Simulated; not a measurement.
**Quasiparticle gap of WSi2N4/WSi2N4 (MoSi2N4 type multilayer)**

How far does one-shot GW move the PBEsol gap of WSi2N4/WSi2N4 (MoSi2N4 type multilayer)?

Calculated with an electronic-structure code; PBEsol, then G0W0 on it, plane waves, PAW.

This is a report of a sequence of runs, with most program output left out.

## (1) The starting structure

The cell holds 14 atoms: 2 W, 8 N and 4 Si. Its edges and angles: a = 2.910 Å, b = 2.910 Å, c = 61.400 Å, α = 90.0°, β = 90.0°, γ = 120.0°. It derives from N4Si2W1. Regions: layer 1 (WSi2N4), 7 atoms (1 W, 4 N and 2 Si); layer 2 (WSi2N4), 7 atoms (1 W, 4 N and 2 Si). Vacuum lies along c.

As a file:

```xyz
14
Lattice="2.9100 0.0000 0.0000 -1.4550 2.5201 0.0000 0.0000 0.0000 61.4000" Properties=species:S:1:pos:R:3
W     0.0000    0.0000   25.6500
N     0.0000    1.6801   26.9000
N     0.0000    1.6801   24.4000
Si    0.0000    1.6801   28.6500
Si    0.0000    1.6801   22.6500
N     1.4550    0.8400   29.1500
N     1.4550    0.8400   22.1500
W     0.0000    0.0000   35.7500
N     1.4550    0.8400   37.0000
N     1.4550    0.8400   34.5000
Si    1.4550    0.8400   38.7500
Si    1.4550    0.8400   32.7500
N     0.0000    1.6801   39.2500
N     0.0000    1.6801   32.2500
```

The start is a generated structure, not a measured one. In the band run's own cell and settings the largest force is 0.09 eV/Å. Spin-orbit coupling is left out unless a step names it. The Coulomb interaction is cut off across the vacuum.

The logs state that the PAW files were generated under PBE.

## (2) Relaxing the structure

The structure is relaxed first.

This step: DFT, PBEsol-D3(BJ), plane waves, PAW; PAW set soft_1.

The input, input.yaml:

```yaml
crystal:
  lattice:
    - [2.91, 0.0, 0.0]
    - [-1.455, 2.520133925, 0.0]
    - [0.0, 0.0, 61.4]
  atoms:
    - { symbol: W, position: [0.0, 0.0, 0.417752443] }
    - { symbol: "N", position: [0.3333333333, 0.6666666667, 0.4381107492] }
    - { symbol: "N", position: [0.3333333333, 0.6666666667, 0.3973941368] }
    - { symbol: Si, position: [0.3333333333, 0.6666666667, 0.4666123779] }
    - { symbol: Si, position: [0.3333333333, 0.6666666667, 0.3688925081] }
    - { symbol: "N", position: [0.6666666667, 0.3333333333, 0.4747557003] }
    - { symbol: "N", position: [0.6666666667, 0.3333333333, 0.3607491857] }
    - { symbol: W, position: [0.0, 0.0, 0.582247557] }
    - { symbol: "N", position: [0.6666666667, 0.3333333333, 0.6026058632] }
    - { symbol: "N", position: [0.6666666667, 0.3333333333, 0.5618892508] }
    - { symbol: Si, position: [0.6666666667, 0.3333333333, 0.6311074919] }
    - { symbol: Si, position: [0.6666666667, 0.3333333333, 0.5333876221] }
    - { symbol: "N", position: [0.3333333333, 0.6666666667, 0.6392508143] }
    - { symbol: "N", position: [0.3333333333, 0.6666666667, 0.5252442997] }
  periodic: [true, true, false]
kpoints:
  mp_grid: { grid: [9, 9, 1] }
hamiltonian:
  xc: pbesol
  dispersion: d3bj
  pseudopotentials: { kind: paw, paw: { folder: soft_1 }, xc_functional: pbe }
scf:
  occupations: { method: fermi_dirac, width: 0.02 }
relax:
  f_tol: 0.01
  max_steps: 100
  cell: {}
```

Run with:

```console
$ dft run input.yaml --threads 2 --pin off --max-ram 92160MiB --backend cuda --events-out ev --progress --plain --runs-dir out --devices 1 --max-vram 13GiB
```

Run time: 32 s. Hardware: 1 × NVIDIA H100 80GB HBM3 (shared by 6 runs) with 2 threads of AMD EPYC 7R13 (Zen 3), shared host; peak memory 1 GiB; 51 s of CPU time.

The steps of the relaxation:

```csv
step,energy less that of the first step (eV),largest force component (eV/Å),volume (Å³)
1,0.0000,0.3083,450.28
2,-0.1166,0.2528,443.60
3,-0.1292,0.1793,442.06
4,-0.1315,0.0838,442.34
5,-0.1318,0.1028,442.36
6,-0.1322,0.0103,442.48
7,-0.1322,0.0040,442.51
8*,-0.1280,0.0039,442.51
9,-0.1281,0.0016,442.46
10*,-0.1280,0.0017,442.46
```

Relaxation steps marked * repeat the geometry before them on a plane-wave basis chosen anew for their cell, so energy and pressure can jump there.

Forces are held to the 12 operations that the run works with; a distortion that breaks them can't arise in this run.

```csv
cell as run,before,after,change
a (Å),2.910,2.885,-0.9 %
b (Å),2.910,2.885,-0.9 %
```

The atoms that moved most (Å, along periodic axes as changes of fractional coordinates times the final cell, across vacuum about the mean position):

```csv
atom,dx,dy,dz,length
Si11,0.000,0.000,-0.270,0.270
Si5,0.000,0.000,0.270,0.270
N13,0.000,0.000,-0.263,0.263
N7,0.000,0.000,0.263,0.263
N3,0.000,0.000,0.255,0.255
N9,0.000,0.000,-0.255,0.255
W8,0.000,0.000,-0.247,0.247
W1,0.000,0.000,0.247,0.247
```

Final coordinates:

```xyz
14
Lattice="2.8846 0.0000 0.0000 -1.4423 2.4981 0.0000 0.0000 0.0000 61.4000" Properties=species:S:1:pos:R:3
W     0.0000    0.0000   25.8971
N     0.0000    1.6654   27.1380
N     0.0000    1.6654   24.6550
Si    0.0000    1.6654   28.8714
Si    0.0000    1.6654   22.9199
N     1.4423    0.8327   29.3670
N     1.4423    0.8327   22.4128
W     0.0000    0.0000   35.5029
N     1.4423    0.8327   36.7450
N     1.4423    0.8327   34.2620
Si    1.4423    0.8327   38.4801
Si    1.4423    0.8327   32.5286
N     0.0000    1.6654   38.9872
N     0.0000    1.6654   32.0330
```

The program's warnings for this run: band table not solved further.

## (3) Bands along the symmetry lines

Levels along a band path and on the mesh show where this functional puts the band edges.

This step: DFT, PBEsol, plane waves, PAW; PAW set soft_1.

The cell differs from the one that the last finished run ended in (c 61.400 → 56.300 Å).

The input, input.yaml:

```yaml
crystal:
  lattice:
    - [2.8846045649, 0.0, 0.0]
    - [-1.4423022824, 2.4981408331, 0.0]
    - [0.0, 0.0, 56.3]
  atoms:
    - { symbol: W, position: [0.0, 0.0, 0.4146909965] }
    - { symbol: "N", position: [0.3333333333, 0.6666666667, 0.4367318954] }
    - { symbol: "N", position: [0.3333333333, 0.6666666667, 0.3926288742] }
    - { symbol: Si, position: [0.3333333333, 0.6666666667, 0.4675196504] }
    - { symbol: Si, position: [0.3333333333, 0.6666666667, 0.3618092431] }
    - { symbol: "N", position: [0.6666666667, 0.3333333333, 0.4763229535] }
    - { symbol: "N", position: [0.6666666667, 0.3333333333, 0.3528021674] }
    - { symbol: W, position: [0.0, 0.0, 0.5853090035] }
    - { symbol: "N", position: [0.6666666667, 0.3333333333, 0.6073711258] }
    - { symbol: "N", position: [0.6666666667, 0.3333333333, 0.5632681046] }
    - { symbol: Si, position: [0.6666666667, 0.3333333333, 0.6381907569] }
    - { symbol: Si, position: [0.6666666667, 0.3333333333, 0.5324803496] }
    - { symbol: "N", position: [0.3333333333, 0.6666666667, 0.6471978326] }
    - { symbol: "N", position: [0.3333333333, 0.6666666667, 0.5236770465] }
  periodic: [true, true, false]
kpoints:
  mp_grid: { grid: [9, 9, 1] }
  band_path:
    path:
      - [0, 0, 0]
      - [0.5, 0, 0]
      - [0.3333333333333, 0.3333333333333, 0]
      - [0, 0, 0]
    npoints: 10
hamiltonian:
  xc: pbesol
  pseudopotentials: { kind: paw, paw: { folder: soft_1 }, xc_functional: pbe }
scf:
  occupations: { method: fermi_dirac, width: 0.02 }
  n_extra_bands: 8
output:
  eigenvalues: true
  forces: true
  stress: true
  write_density: true
  write_potential: true
  elf: true
  volumetric_format: npy
```

Elapsed: 9.9 s, on 1 × NVIDIA H100 80GB HBM3 (shared by 6 runs) with 2 threads; peak memory 1.1 GiB; 10 s of CPU time.

This step gave:

| Item | Value |
| --- | --- |
| filled bands | 42 |
| gap | 1.985 eV |
| valence top at | Γ |
| conduction bottom at | K |
| least direct gap | 2.432 eV |
| cell height | 56.3 Å |
| thickness between outer atoms | 16.57 Å |
| ionisation potential (top face) | 5.086 eV |
| electron affinity (top face) | 3.101 eV |

Over mesh and path the gap is 1.985 eV, from k = Γ to k = (0.333, 0.333, 0.000). The least direct gap found is 2.432 eV, at k = (0.333, 0.333, 0.000). The program's warnings for this run: xc potential rough in thin density.

Electronic bands along the path, in eV, zero at the top of the highest nominally filled band:

```csv
point,band 39,band 40,band 41,band 42,band 43,band 44,band 45,band 46
Γ,-2.97,-2.31,-0.12,0.00,2.87,2.87,2.87,2.87
halfway,-2.86,-2.39,-1.39,-1.35,2.85,2.97,3.03,3.04
M,-2.47,-2.31,-1.44,-1.41,2.05,2.08,2.59,2.61
halfway,-2.57,-2.50,-0.98,-0.95,2.97,2.97,3.44,3.47
K,-2.71,-2.71,-0.45,-0.45,1.99,1.99,4.71,4.71
halfway,-2.83,-2.54,-1.55,-1.53,2.87,2.94,3.43,3.44
Γ,-2.97,-2.31,-0.12,0.00,2.87,2.87,2.87,2.87
```

Valence density in the ca plane at fractional y = 0.333, with atoms of N and Si within 0.2 Å of it. It is the smooth field of the valence electrons, not physical close to the nuclei.

Ten steps, logarithmic in the rise over the least value, from '0' (0.0 e/Å³) to '9' (3.5 e/Å³), each cell a mean:
```
00000000000000000024677653344455544433467764
00000000000000000125899853223445443223579985
00000000000000000135899863223344433223589996
00000000000000000125799853233445443323579985
00000000000000000013577653344556555433467764
00000000000000000012455544456667666554455542
00000000000000000012344444566677766654444432
00000000000000000012455544456667666544455543
```
Columns run along c (16.0 Å, from fractional 0.22 to 0.50 of the cell), rows up along a (2.9 Å). Atoms in or near the plane, at fractional coordinates: N at (0.48, 0.67), N at (0.35, 0.67).

ELF in the ca plane at fractional y = 0.333, with atoms of N and Si within 0.2 Å of it. It is the smooth field of the valence electrons, not physical close to the nuclei.

Values, 5 rows by 16 columns, each cell a mean:
```
0.21 0.26 0.76 0.61 0.18 0.47 0.47 0.74 0.35 0.58 0.71 0.37 0.46 0.10 0.00 0.00
0.07 0.29 0.42 0.73 0.11 0.23 0.63 0.43 0.42 0.49 0.63 0.40 0.18 0.05 0.00 0.00
0.21 0.26 0.76 0.61 0.18 0.47 0.47 0.74 0.35 0.58 0.71 0.37 0.46 0.10 0.00 0.00
0.59 0.33 0.48 0.21 0.34 0.70 0.26 0.28 0.29 0.25 0.23 0.47 0.67 0.27 0.02 0.00
0.59 0.33 0.48 0.21 0.34 0.70 0.26 0.28 0.29 0.25 0.23 0.47 0.67 0.27 0.02 0.00
```
Columns run along c (16.0 Å, from fractional 0.43 to 0.72 of the cell), rows up along a (2.9 Å). Atoms in or near the plane, at fractional coordinates: N at (0.48, 0.67), N at (0.61, 0.67), N at (0.56, 0.67), Si at (0.64, 0.67), Si at (0.53, 0.67).

## (4) G0W0 on the 9×9×1 mesh

G0W0 replaces the xc potential by a self-energy built once from the orbitals of the start. Levels are corrected in the window of bands that the input names, at points of the mesh.

This step: G0W0 on PBEsol, plane waves, PAW; PAW set soft_1.

input.yaml: that of step 3 with these lines changed.

```diff
@@ -23,9 +23,2 @@
   mp_grid: { grid: [9, 9, 1] }
-  band_path:
-    path:
-      - [0, 0, 0]
-      - [0.5, 0, 0]
-      - [0.3333333333333, 0.3333333333333, 0]
-      - [0, 0, 0]
-    npoints: 10
 hamiltonian:
@@ -34,11 +27,9 @@
 scf:
-  occupations: { method: fermi_dirac, width: 0.02 }
-  n_extra_bands: 8
-output:
-  eigenvalues: true
-  forces: true
-  stress: true
-  write_density: true
-  write_potential: true
-  elf: true
-  volumetric_format: npy
+  occupations: { method: fixed }
+  convergence: { dr2_threshold: 1.0e-10 }
+gw:
+  n_empty_bands: 482
+  ecut_chi: 65.0
+  qp_bands: [v4, c4]
+  qp_kpoints: band_edges
+  screening: { model: contour_deformation }
```

Wall time 2.2 min (1 × NVIDIA H100 80GB HBM3 (shared by 6 runs) with 2 threads); peak memory 2.7 GiB.

This step gave:

```yaml
bands_summed: 524
plane_waves_in_the_screening_matrix: 429
q_points_in_the_mesh: 81
g0w0_gap_over_the_corrected_points: 2.793 eV
k_of_the_valence_top: 0, 0, 0
k_of_the_conduction_bottom: 0.3333, 0.3333, 0
starting_gap_on_the_mesh: 1.985 eV
z_at_the_valence_top: 0.7832
z_at_the_conduction_bottom: 0.7849
least_direct_g0w0_gap_over_the_corrected_points: 3.219 eV
```

Over 9 of 12 irreducible mesh points the G0W0 gap is 2.793 eV, from k = Γ to k = (0.333, 0.333, 0.000). The PBEsol gap of this run on the mesh is 1.985 eV. The two states that bound the G0W0 gap lie that far apart at the start, so the correction of the gap is 2.793 − 1.985 = +0.808 eV.

Labels follow the order of the start: v1 is the top filled band, c1 the lowest empty one; levels that stay degenerate share a row, the window can cut a multiplet, doubted levels are not marked in this list, bands outside the window were not corrected, and the list may be a part of the corrected levels. The levels before and after the correction (eV, zero at the valence-band top of each column):

```csv
,conduction bottom,valence top
Kohn-Sham,1.99,0.00
G0W0,2.79,0.00
```

```csv
,level,occupation,energy (eV)
Kohn-Sham,Γ v3,2,-2.313
Kohn-Sham,Γ v2,2,-0.121
Kohn-Sham,Γ v1,2,0.000
Kohn-Sham,Γ c1-c3,0,2.867
Kohn-Sham,(0.333 0.333 0) v3,2,-2.707
Kohn-Sham,(0.333 0.333 0) v2-v1,2,-0.447
Kohn-Sham,(0.333 0.333 0) c1-c2,0,1.985
Kohn-Sham,(0.333 0.333 0) c3,0,4.711
G0W0,Γ v3,2,-2.732
G0W0,Γ v2,2,-0.132
G0W0,Γ v1,2,0.000
G0W0,Γ c1-c3,0,3.816
G0W0,(0.333 0.333 0) v3,2,-3.361
G0W0,(0.333 0.333 0) v2-v1,2,-0.426
G0W0,(0.333 0.333 0) c1-c2,0,2.793
G0W0,(0.333 0.333 0) c3,0,5.622
```

The parts of the quasiparticle energy for the two states that bound the G0W0 gap, in eV on the run's own scale (QP = start + Σx + Σc − Vxc, with Σc at the quasiparticle energy):

```csv
edge,k,band,start,Σx,Σc,Vxc,Z,QP
valence top,Γ,42,−5.087,−20.814,1.212,−19.734,0.783,−4.955
conduction bottom,"(0.333, 0.333, 0.000)",43,−3.102,−16.692,−3.244,−20.876,0.785,−2.162
```

## (5) Spin-orbit coupling in PBEsol

This run has two-component orbitals with spin-orbit coupling.

This step: DFT, PBEsol with spin-orbit coupling, plane waves, PAW; PAW set soft_1.

input.yaml: that of step 4 with these lines changed.

```diff
@@ -23,13 +23,21 @@
   mp_grid: { grid: [9, 9, 1] }
+  band_path:
+    path: [[0.0, 0.0, 0.0], [0.5, 0.0, 0.0], [0.3333333333, 0.3333333333, 0.0]]
+    npoints: 1
 hamiltonian:
   xc: pbesol
-  pseudopotentials: { kind: paw, paw: { folder: soft_1 }, xc_functional: pbe }
+  pseudopotentials: { kind: paw_fr, paw: { folder: soft_1 }, xc_functional: pbe }
 scf:
   occupations: { method: fixed }
-  convergence: { dr2_threshold: 1.0e-10 }
-gw:
-  n_empty_bands: 482
-  ecut_chi: 65.0
-  qp_bands: [v4, c4]
-  qp_kpoints: band_edges
-  screening: { model: contour_deformation }
+  n_extra_bands: 16
+magnetization:
+  noncollinear: true
+  spin_orbit: true
+output:
+  eigenvalues: true
+  forces: true
+  stress: true
+  write_density: true
+  write_potential: true
+  elf: true
+  volumetric_format: npy
```

It took 13 s on 1 × NVIDIA H100 80GB HBM3 (shared by 6 runs) with 2 threads; peak memory 1.4 GiB.

Numbers from this step:

- gap: 1.973 eV
- valence top at: Γ
- conduction bottom at: K
- least direct gap: 2.213 eV
- cell height: 56.3 Å
- thickness between outer atoms: 16.57 Å
- ionisation potential (top face): 5.087 eV
- electron affinity (top face): 3.114 eV

Over mesh and listed points the gap is 1.973 eV, from k = Γ to k = (0.333, 0.333, 0.000). The least direct gap found is 2.213 eV, at k = (0.333, 0.333, 0.000). PBEsol+SOC against PBEsol: 1.973 − 1.985 = −0.012 eV, with the same mesh, set of files (read in its fully relativistic form for the spin-orbit run) and cutoff, and both edges at the same k points. The spin-orbit run sees mesh and listed points alone, so its gap is an upper bound: the coupling can move an edge off these points, and the change over the zone, its sign included where it is small, is not known. The program's warnings for this run: xc potential rough in thin density.

## (6) The runs together

Each gap is the least one over the points named; times are wall times on shared hosts, not benchmarks. A G0W0 time includes the run's own self-consistent start. Runs with listed points see these and the mesh alone, so an edge that moves elsewhere is missed. Rows marked * are further runs, not shown as steps, whose inputs differ from the G0W0 step on the same start in the columns given; solver thresholds can differ too.

```csv
level,mesh,"files, cutoff","bands summed, screening",points,gap (eV),valence top,conduction bottom,least direct gap (eV),time
PBEsol,9×9×1,"soft_1 PAW, 420 eV",-,mesh and path,1.985,Γ,"(0.333, 0.333, 0.000)",2.432,9.9 s
PBEsol+SOC,9×9×1,"soft_1 PAW, 420 eV",-,mesh and listed points,1.973,Γ,"(0.333, 0.333, 0.000)",2.213,13 s
G0W0@PBEsol*,9×9×1,"soft_1 PAW, 420 eV","240, 36 eV",9 of 12 irreducible mesh points,2.853,Γ,"(0.000, 0.444, 0.000)",3.257,76 s
G0W0@PBEsol,9×9×1,"soft_1 PAW, 420 eV","524, 65 eV",9 of 12 irreducible mesh points,2.793,Γ,"(0.333, 0.333, 0.000)",3.219,2.2 min
```

## (7) Outcome

| Quantity | Value |
| --- | --- |
| PBEsol gap over mesh and path | 1.985 eV, from k = Γ to k = (0.333, 0.333, 0.000) |
| G0W0@PBEsol gap over 9 of 12 irreducible mesh points | 2.793 eV, from k = Γ to k = (0.333, 0.333, 0.000) |
| PBEsol+SOC gap over mesh and listed points | 1.973 eV |
| GW settings | 9×9×1 mesh, 482 empty bands, screening to 65 eV, PAW set soft_1 files |
| known limits | finite bands, screening cutoff and k mesh; no spin-orbit coupling in G0W0; screening cutoff under 40 eV in some runs |

**Reading.** Over 9 of 12 irreducible mesh points the G0W0 gap is 2.793 eV, from k = Γ to k = (0.333, 0.333, 0.000). The PBEsol gap of this run on the mesh is 1.985 eV. The two states that bound the G0W0 gap lie that far apart at the start, so the correction of the gap is 2.793 − 1.985 = +0.808 eV. The valence state moves by −4.955 − (−5.087) = +0.132 eV and the conduction state by −2.162 − (−3.102) = +0.940 eV, on the run's own scale; how far single levels stand from their limit in bands is not shown. Both edges that PBEsol shows over mesh and path lie at k points where levels were corrected. Levels at other points were not corrected, so a lower G0W0 gap elsewhere in the zone is not ruled out. From 240 bands and 36 eV to 524 bands and 65 eV the gap moves by 2.793 − 2.853 = −0.060 eV; bands and screening cutoff rise together, so their parts are not told apart. The states that bound the gap change along the series, so no limit is drawn and it is not known. PBEsol+SOC against PBEsol: 1.973 − 1.985 = −0.012 eV, with the same mesh, set of files (read in its fully relativistic form for the spin-orbit run) and cutoff, and both edges at the same k points. The spin-orbit run sees mesh and listed points alone, so its gap is an upper bound: the coupling can move an edge off these points, and the change over the zone, its sign included where it is small, is not known. What spin-orbit coupling does to the G0W0 levels was not computed, so no sum with the G0W0 gap is formed. The G0W0 runs are scalar-relativistic. No pair of G0W0 runs that differ in the mesh alone is shown (9×9×1 is a supercell whose nearest images lie 26 Å apart), so the error from the mesh is not known here. G0W0 is shown with one set of atomic data (soft_1 PAW), so the error from the files is not known here. A screening cutoff under 40 eV is crude: G0W0@PBEsol with 240 bands at 36 eV.

[Paths, hosts, dates, memory and timing lines, banners, echoed tables and standing remarks are left out of the program output.]

[Logs are printed without paths, hosts, clocks, repeated set-up lines and the standing remarks that a program may print on its own settings, such as how far it seeks lower states.]

[Runs of the session that timed out or met a known fault of the program may be left out.]

[Cells called generated may have been cut or substituted from an entry of the Crystallography Open Database or the Materials Project.]

[Hosts, paths, dates, database ids (printed as entryN), source tags and the programs' standing remarks are cut or masked in the printed files.]
